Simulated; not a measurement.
## Sc2NF2 monolayer: vibrational entropy S against temperature, fitted and tested on a withheld row

System: Sc2NF2 monolayer, 1 N, 2 Sc and 2 F in the cell. Cell as run: a = 3.196, b = 3.196, c = 33.200 Å, angles 90.0, 90.0, 120.0°, 5 atoms. From the study “Lattice dynamics of Sc2NF2 monolayer”.

Method: DFT PBE, scalar-relativistic, plane waves, PAW. Settings shared by all rows: cutoff 420 eV, 12×12×1 k-mesh, 6×6×1 q-mesh, Methfessel-Paxton occupations, smearing width 0.15 eV. Values taken over the cell's volume include its vacuum. The program's warnings: symmetry narrowed by fft grid. The phonon runs are without spin polarisation, although the cell has an odd electron count. In a sheet or slab the interpolated bending branch near Γ is rough, since the rotational sum rule isn't imposed. The starting cell was built on a prototype and not taken from a measurement. These are harmonic frequencies at zero temperature: anharmonic shifts, linewidths and thermal expansion are left out.

Harmonic thermodynamic functions per atom, from the density of states. Interpolated from a 6×6×1 q mesh.

Computed values, one withheld:

```tsv
temperature (K)	vibrational entropy S (J/mol-atom/K)
0	0.00
100	3.53
200	12.06
300	19.69
400	25.88
500	30.96
600	35.24
700	?
800	42.14
900	45.00
1000	47.58
```

What vibrational entropy S should the row at temperature = 700 K hold? Fit a suitable law to the other rows.

**Law.** At high temperature the harmonic entropy is S = 3R [ln(T/θ₀) + 1] + b/T², with kθ₀ the geometric mean of ħω, so S − 3R ln T is a straight line in 1/T² (3R = 24.943 J/(mol K), T in K). Only rows from 300 K up are used. In symbols, S − 3R ln T = c0 + c1 (10⁴/T²), with vibrational entropy S in J/mol-atom/K.

**Fit.** Least squares on 7 rows: the means are 0.0399084 for 10⁴/T² and -124.074 for S − 3R ln T; the sums about the means are Sxx = 0.00797109 and Sxy = 0.169365. So c1 = Sxy/Sxx = 21.2474 and c0 = -124.074 − c1 × 0.0399084 = -124.922.

```tsv
temperature (K)	10⁴/T²	S − 3R ln T	computed	fit	computed − fit
300	0.11111	-122.5817	19.69	19.711	-0.021
400	0.0625	-123.5675	25.88	25.853	0.027
500	0.04	-124.0535	30.96	30.941	0.019
600	0.027778	-124.3212	35.24	35.229	0.011
800	0.015625	-124.5969	42.14	42.147	-0.007
900	0.012346	-124.6749	45.00	45.015	-0.015
1000	0.01	-124.7229	47.58	47.593	-0.013
```

The intercept is 3R (1 − ln θ₀), so θ₀ = exp(1 − c0/3R) = 407 K, or 283 cm⁻¹.

**Prediction.** At temperature = 700 K, 10⁴/T² = 0.020408, the fit gives S − 3R ln T = -124.4884, so the law predicts 38.918 J/mol-atom/K. The computed value is 38.92 J/mol-atom/K, within one unit of its last digit of the prediction. The row lies between fitted rows, so this is an interpolation.

Cost of the run (DFPT phonons, PBE, Sc2NF2, 5 atoms, k-mesh 12×12×1, cutoff 420 eV, q-mesh 6×6×1): 11 min of wall time on 8 threads of Arm Neoverse V2, shared host.

[Logs are printed without paths, hosts, clocks, repeated set-up lines and the standing remarks that a program may print on its own settings, such as how far it seeks lower states.]

[Hosts, paths, dates, database ids (printed as entryN), source tags and the programs' standing remarks are cut or masked in the printed files.]
